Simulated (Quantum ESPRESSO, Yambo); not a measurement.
# AlN (honeycomb monolayer): G0W0 on several meshes in Yambo, part 2 of 2

Wanted: mesh dependence of G0W0 for AlN (honeycomb monolayer).

Quantum ESPRESSO 7.5 and Yambo 5.3.0; PBE and many-body steps on it, plane waves. Known limits of the many-body steps: not at the basis limit.

So far. Step 4 (12×12×1): The gap on the mesh goes from 2.91 eV to 5.08 eV, a correction of +2.17 eV. Step 5 (Empty states on the mesh, 9×9×1 mesh, 77 bands): On this mesh the gap is 2.907 eV.

## 6. Conversion and set-up

This step: Yambo 5.3.0; conversion and set-up on PBE, plane waves, norm-conserving pseudopotentials.

The run is started by

```
$ (cd o/x.save; p2y > p2y.log; mv SAVE ../..); yambo > setup.log
```

Output:

```text
 Yambo, version 5.3.0

 [02] CORE Variables Setup
 =========================

  [02.01] Unit cells
  ==================

  Cell kind             :  HCP
  Atoms in the cell     :  Al  N
  number of Al atoms    :  1
  number of N  atoms    :  1

  List of atomic masses
  Mass of Al    :  26.98200
  Mass of N     :  14.00700

  List of atomic coordinates    : [cc]
  Al1       : -0.10650E-09   3.4119       13.228      order 1
  N1       :   2.95476   1.70593  13.22808  order 2

  Alat factors          :   5.90951   5.11779  26.45617 [a.u.]
  Direct lattice volume :  800.1307 [a.u.]
[...]
K/Q-points units:
 rlu = crystal or reduced units; cc = cartesian coordinates; iku = interal k-units

 Q [ 1]         [rlu]:  0.000000  0.000000  0.000000
 Q [ 2]         [rlu]:  0.80390E-17  0.11111       0.0000
 Q [ 3]         [rlu]:  0.16078E-16  0.22222       0.0000
[...]
Q [ 8]         [rlu]:  0.111111  0.333333  0.000000
 Q [ 9]         [rlu]:  0.111111  0.444444  0.000000
 Q [10]         [rlu]:  0.222222  0.222222  0.000000
 Q [11]         [rlu]:  0.222222  0.333333  0.000000
 Q [12]         [rlu]:  0.333333  0.333333  0.000000

  [03.01] X indexes
  =================

   [03.01.01] Sigma indexes
   ========================

 [06] Game Over & Game summary
```

Hardware: 1 MPI rank of Arm Neoverse V1, shared host.

## 7. 9×9×1

This step: G0W0 on PBE, plane waves, norm-conserving pseudopotentials.

File gw11.in:

```
HF_and_locXC
gw0
dyson
ppa
em1d
rim_cut
rim_w
RandQpts= 3000000
RandGvec= 100 RL
CUTGeo= "slab z"
RandGvecW= 9 RL
EXXRLvcs= 72 Ry
VXCRLvcs= 288 Ry
Chimod= "HARTREE"
% BndsRnXp
 1 | 77 |
%
NGsBlkXp= 9.5 Ry
% LongDrXp
 1 | 1 | 0 |
%
% GbndRnge
 1 | 77 |
%
DysSolver= "n"
ExtendOut
PPAPntXp= 27.21138 eV
% QPkrange
 12 | 12 | 3 | 6 |
 1 | 1 | 3 | 6 |
%
```

The run is started by

```
$ OMP_NUM_THREADS=1 mpirun -n 8 yambo -F gw11.in -J gw11 -C gw11 > gw11.log
```

Output:

```text
 Yambo, version 5.3.0

 [02] CORE Variables Setup
 =========================

  [... cell, symmetries and grids as in the set-up ...]

  [02.05] Energies & Occupations
  ==============================

  [X] === General ===
  [X] Electronic Temperature                        :  0.000000  0.000000 [eV K]
  [X] Bosonic    Temperature                        :  0.000000  0.000000 [eV K]
  [X] Finite Temperature mode                       : no
  [X] El. density                                   :  0.67472E+23 [cm-3]
  [X] Fermi Level                                   : -3.132213 [eV]

  [X] === Gaps and Widths ===
  [X] Conduction Band Min                           :  2.906608 [eV]
  [X] Valence Band Max                              :  0.000000 [eV]
  [X] Filled Bands                                  :   4
  [X] Empty Bands                                   :    5   77
  [X] Direct Gap                                    :  3.616364 [eV]
  [X] Direct Gap localized at k                     :  1
  [X] Indirect Gap                                  :  2.906608 [eV]
  [X] Indirect Gap between kpts                     :  12   1
  [X] Last valence band width                       :  1.189385 [eV]
  [X] 1st conduction band width                     :  3.104217 [eV]

 [03] Transferred momenta grid and indexing
 ==========================================

 IBZ Q-points                                      :  12
 BZ  Q-points                                      :   81

 K/Q-points units:
 rlu = crystal or reduced units; cc = cartesian coordinates; iku = interal k-units

 Q [ 1]         [rlu]:  0.000000  0.000000  0.000000
 Q [ 2]         [rlu]:  0.80390E-17  0.11111       0.0000
 Q [ 3]         [rlu]:  0.16078E-16  0.22222       0.0000
[...]
< -Wc [Q = 3] > 0.649967E-3 0.640930E-3 * < -Wc [Q = 4] > 0.233349E-3 0.230975E-3
   < -Wc [Q = 5] > 0.106958E-3 0.106167E-3 * < -Wc [Q = 6] > 0.914223E-3 0.900290E-3
   < -Wc [Q = 7] > 0.325486E-3 0.322147E-3 * < -Wc [Q = 8] > 0.143721E-3 0.142692E-3
   < -Wc [Q = 9] > 0.737538E-4 0.733561E-4 * < -Wc [Q = 10] > 0.161623E-3 0.160573E-3
   < -Wc [Q = 11] > 0.866041E-4 0.862309E-4 * < -Wc [Q = 12] > 0.532293E-4 0.530953E-4

  Comparison between head Wc = W - v averages: < Wc > [au] RIM-W/RIM

   < -Wc [G = 1,G`=0] > 0.973319E-2 0.561091E-5 * < -Wc [G = 2,G`=0] >-0.854155E-3  0.00000
   < -Wc [G = 3,G`=0] >-0.854155E-3  0.00000 * < -Wc [G = 4,G`=0] > 0.488696E-4  0.00000
   < -Wc [G = 5,G`=0] > 0.488696E-4  0.00000 * < -Wc [G = 6,G`=0] >-0.258122E-4  0.00000
   < -Wc [G = 7,G`=0] >-0.258122E-4  0.00000 * < -Wc [G = 8,G`=0] > 0.250273E-6  0.00000
   < -Wc [G = 9,G`=0] > 0.250273E-6  0.00000

 [10] G0W0 (W PPA)
 =================

 [  GW  ] Bands range     :    1   77
 [GW/PPA] G damping       :  0.100000 [eV]

 QP @ state[ 1 ] K range:  1  1
 QP @ state[ 1 ] b range:   3   6
 QP @ state[ 2 ] K range:  12  12
 QP @ state[ 2 ] b range:   3   6

  Sc/G bands                                       :    1   77
  Sc/G damping                                     :  0.100000 ev
  Sc bands terminator                              : no
  Sx RL components                                 :   8177

  QP @ state[ 1 ] K range                          :  1  1
  QP @ state[ 1 ] b range                          :   3   6
  QP @ state[ 2 ] K range                          :  12  12
  QP @ state[ 2 ] b range                          :   3   6
  GF energies kind                                 : Perdew, Burke & Ernzerhof(X)+Perdew, Burke & Ernzerhof(C)
  GF WF`s kind                                     : Perdew, Burke & Ernzerhof(X)+Perdew, Burke & Ernzerhof(C)
  Xs energies kind                                 : Perdew, Burke & Ernzerhof(X)+Perdew, Burke & Ernzerhof(C)
  Xs WF`s kind                                     : Perdew, Burke & Ernzerhof(X)+Perdew, Burke & Ernzerhof(C)

 [14] Game Over & Game summary
```

Hardware: 8 MPI ranks.

This step gave:

```
G0W0 gap on the points computed              : 5.080 eV
starting gap on the mesh                     : 2.907 eV
k of the valence top                         : 0.3333, 0.3333, 0
k of the conduction bottom                   : 0, 0, 0
least direct G0W0 gap on the computed points : 5.687 eV
Z at the valence top                         : 0.7899
Z at the conduction bottom                   : 0.8660
```

Against G0W0 in Yambo (12×12×1 mesh, 77 bands, screening to 129.3 eV, Godby-Needs plasmon pole), the gap moves by −0.001 eV.

## 8. The runs together

| run | mesh | bands | screening cutoff (eV) | DFT gap (eV) | gap on the mesh (eV) | direct (eV) |
| --- | --- | --- | --- | --- | --- | --- |
| 12×12×1 | 12×12×1 | 77 | 129.3 | 2.907 | 5.081 | 5.687 |
| 9×9×1 | 9×9×1 | 77 | 129.3 | 2.907 | 5.080 | 5.687 |

## 9. Summary of results

| Quantity | Value |
| --- | --- |
| 12×12×1 | 5.081 eV |
| 9×9×1 | 5.080 eV |
| known limits | not at the basis limit |

In words: 9×9×1: −0.001 eV against 12×12×1. Bands and cutoff are finite, so the gap is not at the basis limit. The miss can reach some tenths of an eV and take either sign; the mesh is an error of its own. In the G0W0 runs levels were corrected at 2 k points alone, so a gap called «on the mesh» is the least over those, and an edge elsewhere would be missed.

[Paths, hosts, dates, memory and timing lines, banners, echoed tables and standing remarks are left out of the program output.]

[Logs are printed without paths, hosts, clocks, repeated set-up lines and the standing remarks that a program may print on its own settings, such as how far it seeks lower states.]

[Runs of the session that timed out or met a known fault of the program may be left out.]

[Hosts, paths, dates, database ids (printed as entryN), source tags and the programs' standing remarks are cut or masked in the printed files.]
